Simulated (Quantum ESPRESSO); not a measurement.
# Se on Al(110), longbridge start, 2x2 cell: work function, bands and core levels, part 6 of 7

Aim: how the adsorbate changes the work function, the valence spectrum and the core levels in Se on Al(110), longbridge start, 2x2 cell.

Quantum ESPRESSO 7.5; DFT, PBE, plane waves, ultrasoft GBRV pseudopotentials, scalar-relativistic.

So far, work function, upper face (eV): step 3 (the clean face: planar potential) 3.95; step 7 (21 atoms, operation self-consistent run) 4.94.

## 8. Projected DOS and spectra (continued)

The intensity has structure finer than the step of the table below, so its rows give means over 1 eV, whole bins alone (the curve runs from -12.8 to 1.39 eV). Peaks (eV: height): Se K-beta valence -1.6: 100.0; Se K-beta valence, E along x -3.1: 87.5; Se K-beta valence, E along y -1.1: 144; Se K-beta valence, E along z -2.2: 99.8; Se L3-N1 -12.3: 99.9.

Shapes are the site's partial DOS without matrix elements, which overweights lines from ligand s bands. Intensity against emission energy less the core level's binding energy, zero at the Fermi level; means over each step; 7 of 10 lines; values in % of the unpolarised maximum:

| emission energy less the core level's binding energy (eV) | Se K-beta valence | Se K-beta valence, E along x | Se K-beta valence, E along y | Se K-beta valence, E along z | Se L3-N1 | Al K-beta | Al K-beta, E along x |
| --- | --- | --- | --- | --- | --- | --- | --- |
| -12 | 3.19 | 3.07 | 2.45 | 4.04 | 86.5 | 4.67 | 5.30 |
| -11 | 3.91 | 3.98 | 3.01 | 4.73 | 40.0 | 6.56 | 6.62 |
| -10 | 5.05 | 5.37 | 3.78 | 5.99 | 18.4 | 14.0 | 14.4 |
| -9 | 6.94 | 7.63 | 4.90 | 8.27 | 11.5 | 24.5 | 25.0 |
| -8 | 10.1 | 11.5 | 6.58 | 12.1 | 9.23 | 36.0 | 36.1 |
| -7 | 15.5 | 18.6 | 9.30 | 18.5 | 8.38 | 43.7 | 45.5 |
| -6 | 24.8 | 31.7 | 14.0 | 28.7 | 9.24 | 53.7 | 52.2 |
| -5 | 39.7 | 52.5 | 22.9 | 43.5 | 8.40 | 61.1 | 59.4 |
| -4 | 61.0 | 75.7 | 40.4 | 66.9 | 8.06 | 68.9 | 67.7 |
| -3 | 83.6 | 86.4 | 73.0 | 91.3 | 7.70 | 89.4 | 85.0 |
| -2 | 97.4 | 76.3 | 118 | 97.9 | 4.41 | 98.3 | 92.8 |
| -1 | 91.8 | 58.2 | 139 | 77.4 | 2.59 | 94.1 | 89.1 |
| 0 | 59.1 | 36.0 | 95.1 | 45.3 | 1.80 | 52.0 | 46.8 |

Recipe: projected DOS times atomic cross section and asymmetry factor (unpolarised light, 45° from the beam), occupied states only, Fermi edge at 300 K, a Lorentzian width of 0.1 eV growing by 0.08 eV per eV of binding energy, and a resolution of 0.15 eV. Each atom is damped by exp[−depth/(λ cos θ)], θ = 30° from the normal, λ from the universal curve. Curves are cut 10 eV under the photon energy, above any shell that the free atom's threshold puts out of reach, or at the lower edge of the window: 11.2 eV at 21.2 eV, 12.8 eV at 40.8 eV, 12.8 eV at 100 eV, 12.8 eV at 1486.7 eV and 12.8 eV at 8047.8 eV. Matrix elements of the solid and inelastic losses aren't modelled, nor non-dipole terms, which matter above 3 keV.

Share of each shell in the spectrum's area (%), by photon energy:

| shell | 21.2 eV | 40.8 eV | 100 eV | 1486.7 eV | 8047.8 eV |
| --- | --- | --- | --- | --- | --- |
| Se 4s | 0.0 | 3.0 | 6.8 | 12.6 | 27.0 |
| Se 4p | 70.6 | 22.0 | 12.2 | 29.1 | 24.0 |
| Al 3s | 13.3 | 29.6 | 31.5 | 46.2 | 46.3 |
| Al 3p | 16.1 | 45.3 | 49.6 | 12.1 | 2.7 |

At the Fermi level the DOS is 9.20 states/eV a cell, and on the broadened curves Al 3p holds 63 % of the total there.

## 9. Bands by layer

The bands are solved at chosen points on the fixed potential, and their plane-wave coefficients give each state's weight in the small cell's zone.

Input file bands.in:

```
&control
  calculation = 'bands'
  prefix = 'pes'
  outdir = './tmp'
  pseudo_dir = './pp'
  verbosity = 'high'
  tefield = .true.
  dipfield = .true.
/
&system
  ibrav = 0
  nat = 21
  ntyp = 2
  ecutwfc = 40.0
  ecutrho = 200.0
  occupations = 'smearing'
  nbnd = 60
  smearing = 'fd'
  degauss = 0.00367
  edir = 3
  emaxpos = 0.98
  eopreg = 0.04
  eamp = 0.0
/
&electrons
  conv_thr = 1.3e-07
  mixing_beta = 0.3
  electron_maxstep = 120
  mixing_mode = 'local-TF'
  diago_full_acc = .true.
/
ATOMIC_SPECIES
Se 78.9710 se_pbe_v1.uspp.F.UPF
Al 26.9815 al_pbe_v1.uspp.F.UPF
CELL_PARAMETERS angstrom
 8.079999920 0.000000000 0.000000000
 0.000000000 5.713424500 0.000000000
 0.000000000 0.000000000 22.113424570
ATOMIC_POSITIONS crystal
Se 0.249452060 -0.000000000 0.688463360
Al 0.048909400 -0.000000000 0.606628100
Al 0.450786850 -0.000000000 0.606753520
Al 0.005184980 0.500000000 0.592289020
Al 0.495387460 0.500000000 0.592265800
Al 0.250097110 0.251832790 0.528774360
Al 0.750228410 0.239959880 0.539814570
Al 0.250097110 0.748167210 0.528774360
Al 0.750228410 0.760040120 0.539814570
Al 0.000000000 0.000000000 0.468345020
Al 0.500000000 0.000000000 0.468345020
Al 0.000000000 0.500000000 0.468345020
Al 0.500000000 0.500000000 0.468345020
Al 0.250000000 0.250000000 0.403752770
Al 0.750000000 0.250000000 0.403752770
Al 0.250000000 0.750000000 0.403752770
Al 0.750000000 0.750000000 0.403752770
Al 0.000000000 0.000000000 0.339160520
Al 0.500000000 0.000000000 0.339160520
Al 0.000000000 0.500000000 0.339160520
Al 0.500000000 0.500000000 0.339160520
K_POINTS crystal
17
 0.00000000 0.00000000 0.00000000 1
 -0.12500000 0.00000000 0.00000000 1
 -0.25000000 0.00000000 0.00000000 1
 -0.37500000 0.00000000 0.00000000 1
 0.50000000 0.00000000 0.00000000 1
 0.37500000 0.00000000 0.00000000 1
 ! [... 9 more points ...]
 0.00000000 -0.20000000 0.00000000 1
 0.00000000 -0.10000000 0.00000000 1
```

The run is started by

```
$ OMP_NUM_THREADS=1 mpirun -n 4 pw.x -nk 4 -in bands.in > bands.out
```

The log of the run:

```text
[banner, memory and clock lines left out]
Program PWSCF v.7.5 starts

          URL

     Presently no symmetry can be used with electric field

     Atomic positions and unit cell read from directory:
     ./tmp/pes.save/

     G-vector sticks info

     bravais-lattice index     =            0
     lattice parameter (alat)  =      15.2690  a.u.
     unit-cell volume          =    6889.0677 (a.u.)^3
     number of atoms/cell      =           21
     number of atomic types    =            2
     number of electrons       =        66.00
     number of Kohn-Sham states=           60
     kinetic-energy cutoff     =      40.0000  Ry
     charge density cutoff     =     200.0000  Ry
     Exchange-correlation= SLA  PW   PBE  PBE
                           (   1   4   3   4   0   0   0)

     celldm(1)=  15.268987  celldm(2)=   0.000000  celldm(3)=   0.000000
     celldm(4)=   0.000000  celldm(5)=   0.000000  celldm(6)=   0.000000

     crystal axes: (cart. coord. in units of alat)
               a(1) = (   1.000000   0.000000   0.000000 )
               a(2) = (   0.000000   0.707107   0.000000 )
               a(3) = (   0.000000   0.000000   2.736810 )

     reciprocal axes: (cart. coord. in units 2 pi/alat)
               b(1) = (  1.000000  0.000000  0.000000 )
               b(2) = (  0.000000  1.414213  0.000000 )
               b(3) = (  0.000000  0.000000  0.365389 )

     PseudoPot. # 1 for Se read from file:
     ./pp/se_pbe_v1.uspp.F.UPF
     Pseudo is Ultrasoft + core correction, Zval =  6.0
     Generated by new atomic code, or converted to UPF format
     Using radial grid of  877 points,  6 beta functions with:
                l(1) =   0
                l(2) =   0
                l(3) =   1
                l(4) =   1
                l(5) =   2
                l(6) =   2
     Q(r) pseudized with  8 coefficients,  rinner =    1.300   1.300   1.300
                                                       1.300   1.300

     PseudoPot. # 2 for Al read from file:
     ./pp/al_pbe_v1.uspp.F.UPF
     Pseudo is Ultrasoft + core correction, Zval =  3.0
     Generated by new atomic code, or converted to UPF format
     Using radial grid of  893 points,  3 beta functions with:
                l(1) =   0
                l(2) =   1
                l(3) =   2
     Q(r) pseudized with  8 coefficients,  rinner =    0.900   0.900   0.900
                                                       0.900   0.900

     atomic species   valence    mass     pseudopotential
     Se                6.00    78.97100     Se( 1.00)
     Al                3.00    26.98150     Al( 1.00)

     No symmetry found

                                    s                        frac. trans.

      isym =  1     identity

 cryst.   s( 1) = (     1          0          0      )
                  (     0          1          0      )
                  (     0          0          1      )

 cart.    s( 1) = (  1.0000000  0.0000000  0.0000000 )
                  (  0.0000000  1.0000000  0.0000000 )
                  (  0.0000000  0.0000000  1.0000000 )

   Cartesian axes

     site n.     atom                  positions (alat units)
         1        Se     tau(   1) = (   0.2494521   0.0000000   1.8841934  )
         2        Al     tau(   2) = (   0.0489094   0.0000000   1.6602258  )
         3        Al     tau(   3) = (   0.4507869   0.0000000   1.6605691  )
         4        Al     tau(   4) = (   0.0051850   0.3535535   1.6209825  )
         5        Al     tau(   5) = (   0.4953875   0.3535535   1.6209190  )
         6        Al     tau(   6) = (   0.2500971   0.1780727   1.4471550  )
         7        Al     tau(   7) = (   0.7502284   0.1696773   1.4773699  )
         8        Al     tau(   8) = (   0.2500971   0.5290343   1.4471550  )
         9        Al     tau(   9) = (   0.7502284   0.5374297   1.4773699  )
        10        Al     tau(  10) = (   0.0000000   0.0000000   1.2817713  )
        11        Al     tau(  11) = (   0.5000000   0.0000000   1.2817713  )
        12        Al     tau(  12) = (   0.0000000   0.3535535   1.2817713  )
        13        Al     tau(  13) = (   0.5000000   0.3535535   1.2817713  )
        14        Al     tau(  14) = (   0.2500000   0.1767767   1.1049946  )
        15        Al     tau(  15) = (   0.7500000   0.1767767   1.1049946  )
        16        Al     tau(  16) = (   0.2500000   0.5303302   1.1049946  )
        17        Al     tau(  17) = (   0.7500000   0.5303302   1.1049946  )
[...]
Crystallographic axes

     site n.     atom                  positions (cryst. coord.)
         1        Se     tau(   1) = (  0.2494521  0.0000000  0.6884634  )
[...]
14        Al     tau(  14) = (  0.2500000  0.2500000  0.4037528  )
        15        Al     tau(  15) = (  0.7500000  0.2500000  0.4037528  )
        16        Al     tau(  16) = (  0.2500000  0.7500000  0.4037528  )
        17        Al     tau(  17) = (  0.7500000  0.7500000  0.4037528  )
        18        Al     tau(  18) = (  0.0000000  0.0000000  0.3391605  )
        19        Al     tau(  19) = (  0.5000000  0.0000000  0.3391605  )
        20        Al     tau(  20) = (  0.0000000  0.5000000  0.3391605  )
        21        Al     tau(  21) = (  0.5000000  0.5000000  0.3391605  )

     number of k points=    17  Fermi-Dirac smearing, width (Ry)=  0.0037
                       cart. coord. in units 2pi/alat
        k(    1) = (   0.0000000   0.0000000   0.0000000), wk =   0.1176471
        k(    2) = (  -0.1250000   0.0000000   0.0000000), wk =   0.1176471
        k(    3) = (  -0.2500000   0.0000000   0.0000000), wk =   0.1176471
        k(    4) = (  -0.3750000   0.0000000   0.0000000), wk =   0.1176471
        k(    5) = (   0.5000000   0.0000000   0.0000000), wk =   0.1176471
        k(    6) = (   0.3750000   0.0000000   0.0000000), wk =   0.1176471
        k(    7) = (   0.2500000   0.0000000   0.0000000), wk =   0.1176471
        k(    8) = (   0.1250000   0.0000000   0.0000000), wk =   0.1176471
        k(    9) = (   0.0000000   0.1414213   0.0000000), wk =   0.1176471
        k(   10) = (   0.0000000   0.2828426   0.0000000), wk =   0.1176471
        k(   11) = (   0.0000000   0.4242639   0.0000000), wk =   0.1176471
        k(   12) = (   0.0000000   0.5656853   0.0000000), wk =   0.1176471
        k(   13) = (   0.0000000   0.7071066   0.0000000), wk =   0.1176471
        k(   14) = (   0.0000000  -0.5656853   0.0000000), wk =   0.1176471
        k(   15) = (   0.0000000  -0.4242639   0.0000000), wk =   0.1176471
        k(   16) = (   0.0000000  -0.2828426   0.0000000), wk =   0.1176471
[...]
cryst. coord.
[...]
k(   10) = (   0.0000000   0.2000000   0.0000000), wk =   0.1176471
        k(   11) = (   0.0000000   0.3000000   0.0000000), wk =   0.1176471
        k(   12) = (   0.0000000   0.4000000   0.0000000), wk =   0.1176471
        k(   13) = (   0.0000000   0.5000000   0.0000000), wk =   0.1176471
        k(   14) = (   0.0000000  -0.4000000   0.0000000), wk =   0.1176471
        k(   15) = (   0.0000000  -0.3000000   0.0000000), wk =   0.1176471
        k(   16) = (   0.0000000  -0.2000000   0.0000000), wk =   0.1176471
        k(   17) = (   0.0000000  -0.1000000   0.0000000), wk =   0.1176471

     Dense  grid:   329189 G-vectors     FFT dimensions: (  72,  50, 192)

     Smooth grid:   235435 G-vectors     FFT dimensions: (  64,  45, 180)

     Dynamical RAM for                 wfc:      26.94 MB

     Dynamical RAM for     wfc (w. buffer):      26.94 MB

     Dynamical RAM for           str. fact:      10.05 MB

     Dynamical RAM for           local pot:       0.00 MB

     Dynamical RAM for          nlocal pot:      88.92 MB

     Dynamical RAM for                qrad:       2.27 MB

     Dynamical RAM for          rho,v,vnew:      30.89 MB

     Dynamical RAM for           G-vectors:      20.63 MB

     Dynamical RAM for          h,s,v(r/c):       0.66 MB

     Dynamical RAM for          <psi|beta>:       0.18 MB

     Dynamical RAM for                 psi:      53.89 MB

     Dynamical RAM for                hpsi:      53.89 MB

     Dynamical RAM for                spsi:      53.89 MB

     Dynamical RAM for      wfcinit/wfcrot:      53.97 MB

     Dynamical RAM for           addusdens:     262.45 MB

     The potential is recalculated from file :
     ./tmp/pes.save/charge-density

     negative rho (up, down):  8.967E-04 0.000E+00

     Adding external electric field

     Computed dipole along edir(3) :
        Elec. dipole         -0.0548 Ry au,         -0.1392 Debye
        Ion. dipole          -0.0556 Ry au,         -0.1412 Debye
        Dipole               -0.4209 Ry au,         -1.0699 Debye
        Dipole field         -0.0008 Ry au,

        Potential amp.        0.0616 Ry
        Total length         40.1168 bohr

     Starting wfcs are   84 randomized atomic wfcs

     Band Structure Calculation
     Davidson diagonalization with overlap

     Computing kpt #:     1  of     5 on this pool

     Computing kpt #:     2  of     5 on this pool

     Computing kpt #:     3  of     5 on this pool

     Computing kpt #:     4  of     5 on this pool

     Computing kpt #:     5  of     5 on this pool

     ethr =  1.97E-10,  avg # of iterations = 69.6

     End of band structure calculation

          k = 0.0000 0.0000 0.0000 ( 29423 PWs)   bands (ev):

   -12.5569 -10.6752  -8.9047  -8.5019  -8.3389  -6.9999  -6.5281  -6.3335
    -6.2485  -6.1888  -4.9532  -4.8482  -4.3326  -4.1923  -4.1308  -4.0410
    -3.8772  -3.7388  -3.4713  -3.3745  -2.6903  -2.6663  -2.6044  -2.5005
    -2.3904  -2.2312  -1.5384  -1.4949  -1.3116  -1.1351  -1.0712  -0.8328
    -0.7640  -0.5950   0.1128   0.3837   0.5195   0.6773   0.9349   1.0883
     1.1207   1.4566   1.6208   1.7475   1.7672   2.1294   2.2853   2.4318
     2.9173   3.1007   3.2417   3.2707   3.2889   3.5292   3.5717   3.8840
     3.9877   4.0961   4.1922   4.3421

          k =-0.1250 0.0000 0.0000 ( 29419 PWs)   bands (ev):

   -12.5567 -10.6415  -8.9852  -8.8246  -7.8366  -7.2888  -6.3897  -6.2747
    -6.1559  -6.0358  -5.0920  -4.8177  -4.5526  -4.5338  -4.2778  -3.8494
    -3.6034  -3.4620  -3.3580  -3.2866  -3.0245  -2.8486  -2.8431  -2.5687
    -2.3998  -1.8985  -1.6244  -1.3990  -1.3163  -1.1910  -1.0609  -0.8565
    -0.7094  -0.3724   0.1142   0.2583   0.8442   0.8468   0.9827   1.1309
     1.1945   1.2576   1.3456   1.4349   1.4604   2.1475   2.2280   2.3777
     2.6846   3.0511   3.1438   3.3846   3.6703   3.7314   3.8244   3.8765
     4.1095   4.1096   4.1276   4.3279

          k =-0.2500 0.0000 0.0000 ( 29407 PWs)   bands (ev):

   -12.5560 -10.5411  -9.4024  -8.7509  -7.6911  -7.1935  -6.2887  -6.1717
    -6.0584  -5.4887  -5.3450  -5.0490  -4.9413  -4.6444  -4.1891  -3.9754
[...]
4.3975   4.6342   4.6923   4.7546

          k =-0.3750 0.0000 0.0000 ( 29422 PWs)   bands (ev):

[...]
4.3758   4.5585   4.6318   4.7058

          k = 0.5000 0.0000 0.0000 ( 29414 PWs)   bands (ev):

[...]
4.3942   4.3948   4.6612   4.7026

          k = 0.3750 0.0000 0.0000 ( 29422 PWs)   bands (ev):

[...]
4.3758   4.5585   4.6318   4.7058

          k = 0.2500 0.0000 0.0000 ( 29407 PWs)   bands (ev):

[...]
4.3975   4.6342   4.6923   4.7546

          k = 0.1250 0.0000 0.0000 ( 29419 PWs)   bands (ev):

[...]
4.1095   4.1096   4.1276   4.3279

          k = 0.0000 0.1414 0.0000 ( 29439 PWs)   bands (ev):

[...]
4.0196   4.0278   4.2368   4.5391

          k = 0.0000 0.2828 0.0000 ( 29402 PWs)   bands (ev):

[...]
3.9983   4.0825   4.2030   4.5584

          k = 0.0000 0.4243 0.0000 ( 29456 PWs)   bands (ev):

[...]
3.9117   3.9482   4.2710   4.3409

          k = 0.0000 0.5657 0.0000 ( 29492 PWs)   bands (ev):

[...]
3.9188   3.9887   4.1874   4.5138

          k = 0.0000 0.7071 0.0000 ( 29450 PWs)   bands (ev):

[...]
3.4388   3.6119   4.2080   4.5703

          k = 0.0000-0.5657 0.0000 ( 29492 PWs)   bands (ev):

[...]
3.9188   3.9887   4.1874   4.5138

          k = 0.0000-0.4243 0.0000 ( 29456 PWs)   bands (ev):

[...]
3.9117   3.9482   4.2710   4.3409

          k = 0.0000-0.2828 0.0000 ( 29402 PWs)   bands (ev):

[...]
2.7988   2.8750   3.2392   3.3500   3.5238   3.5285   3.6555   3.7985
     3.9983   4.0825   4.2030   4.5584

          k = 0.0000-0.1414 0.0000 ( 29439 PWs)   bands (ev):

   -12.5553 -10.6307  -8.8616  -8.4574  -8.2944  -7.0777  -6.9564  -6.4725
    -6.2590  -5.4156  -5.3309  -4.9817  -4.8614  -4.7769  -3.9787  -3.6489
    -3.5847  -3.4417  -3.2467  -3.1912  -3.0152  -2.9543  -2.8583  -2.4487
    -2.1549  -1.6820  -1.5571  -1.5465  -1.1045  -1.0984  -0.8546  -0.8179
    -0.7235  -0.4883  -0.0292   0.0734   0.5941   0.7790   0.7954   0.9088
     1.0488   1.6429   1.6642   1.9252   1.9717   2.1915   2.3973   2.5541
     2.6279   2.7822   3.0957   3.1160   3.5252   3.7220   3.8764   3.9730
     4.0196   4.0278   4.2368   4.5391

     XML data file, pseudopotentials, collected wavefunctions

                                        0.00s GPU  (     386 calls)
```

Wall time 5.4 min (4 MPI ranks of Arm Neoverse V1, shared host).

A(k,E), total over k along the path and E. Zero: Fermi level.

Values in eV⁻¹, 12 rows by 16 columns, each cell a mean:
```
0.68 0.96 1.24 0.71 1.01 1.46 1.41 2.22 2.19 1.20 0.42 0.81 1.41 1.20 0.81 0.65
0.34 0.50 1.35 1.25 1.69 1.67 1.56 2.32 1.44 1.74 2.02 1.35 1.35 1.50 0.67 0.39
0.83 0.83 0.89 1.33 1.10 1.51 1.97 1.36 2.30 1.60 1.47 1.62 1.36 1.74 0.91 0.79
0.80 0.76 0.97 0.77 0.89 1.96 1.53 1.25 1.16 1.52 1.09 1.43 1.41 1.17 0.70 0.77
0.40 0.43 0.84 1.94 2.10 1.49 1.59 0.90 0.80 2.03 2.07 1.59 1.98 0.88 0.56 0.47
0.77 0.88 0.78 0.95 0.95 1.34 1.16 0.82 1.00 1.55 1.82 1.67 1.90 0.78 0.70 0.77
0.67 0.86 0.91 1.09 1.04 0.81 0.95 0.94 1.02 0.88 1.99 2.32 1.26 1.04 0.77 0.56
1.04 0.77 1.16 0.98 0.77 0.46 0.66 1.05 0.62 1.10 1.75 2.29 1.14 0.80 0.95 1.11
0.66 0.70 0.71 0.23 0.21 0.22 0.71 0.87 1.42 1.07 1.20 1.70 1.23 0.77 0.83 0.81
0.79 1.24 0.54 0.20 0.30 0.69 0.30 0.95 0.72 1.34 0.99 0.35 1.10 1.22 0.67 0.47
0.91 0.71 0.68 0.75 0.65 0.22 0.46 0.75 1.36 0.62 0.16 0.11 0.82 1.00 1.27 1.25
1.06 0.62 0.08 0.09 0.08 0.29 0.51 0.54 0.12 0.08 0.06 0.05 0.12 1.16 0.88 0.56
```
Columns: k along the path (Å⁻¹) from 0 to 3.75 (not evenly spaced); rows upwards: E (eV) from -7.7 to 3.7.

A(k,E), top over k along the path and E. Zero: Fermi level.

Ten even steps from '0' (0.01 eV⁻¹) to '9' (0.82 eV⁻¹), each cell a mean:
```
2243333133423754418646211115361412122
2112442122234534565634521223554521222
1111235445577372662243776762454321111
1112343355434434544355597336426332111
3323212632233338115657437644333422223
2243124233323674233445523686452223332
3322332121224531532232532454433111223
1111123333564233531123365223554212211
2222343566543344354446688886743332122
4322323543323545446654659879664544334
2235333212322244333335564446843122332
2233333232233433325665544593364433222
2343233322234322343322226755233443332
4433333444432123552222455536434444444
3322333222110112323345543243521322333
2112311000010023114443311211342244322
5533110000001231022211012112143212355
1264211000013200030001110000104431111
1311333222331000201121100000011343211
3101011222100002001000000000011024433
3310000000000021000000000000001101233
0231000000000210000000000000000110000
```
Columns: k along the path (Å⁻¹) from 0 to 3.75 (not evenly spaced); rows upwards: E (eV) from -7.7 to 3.7.

(Continued in part 7 of 7.)

[Logs are printed without paths, hosts, clocks, repeated set-up lines and the standing remarks that a program may print on its own settings, such as how far it seeks lower states.]

[Hosts, paths, dates, database ids (printed as entryN), source tags and the programs' standing remarks are cut or masked in the printed files.]

[Maps of the electrostatic potential energy from the unnamed code leave out the sawtooth potential of an applied field or a dipole correction, so their vacuum need not be flat; work functions include it.]
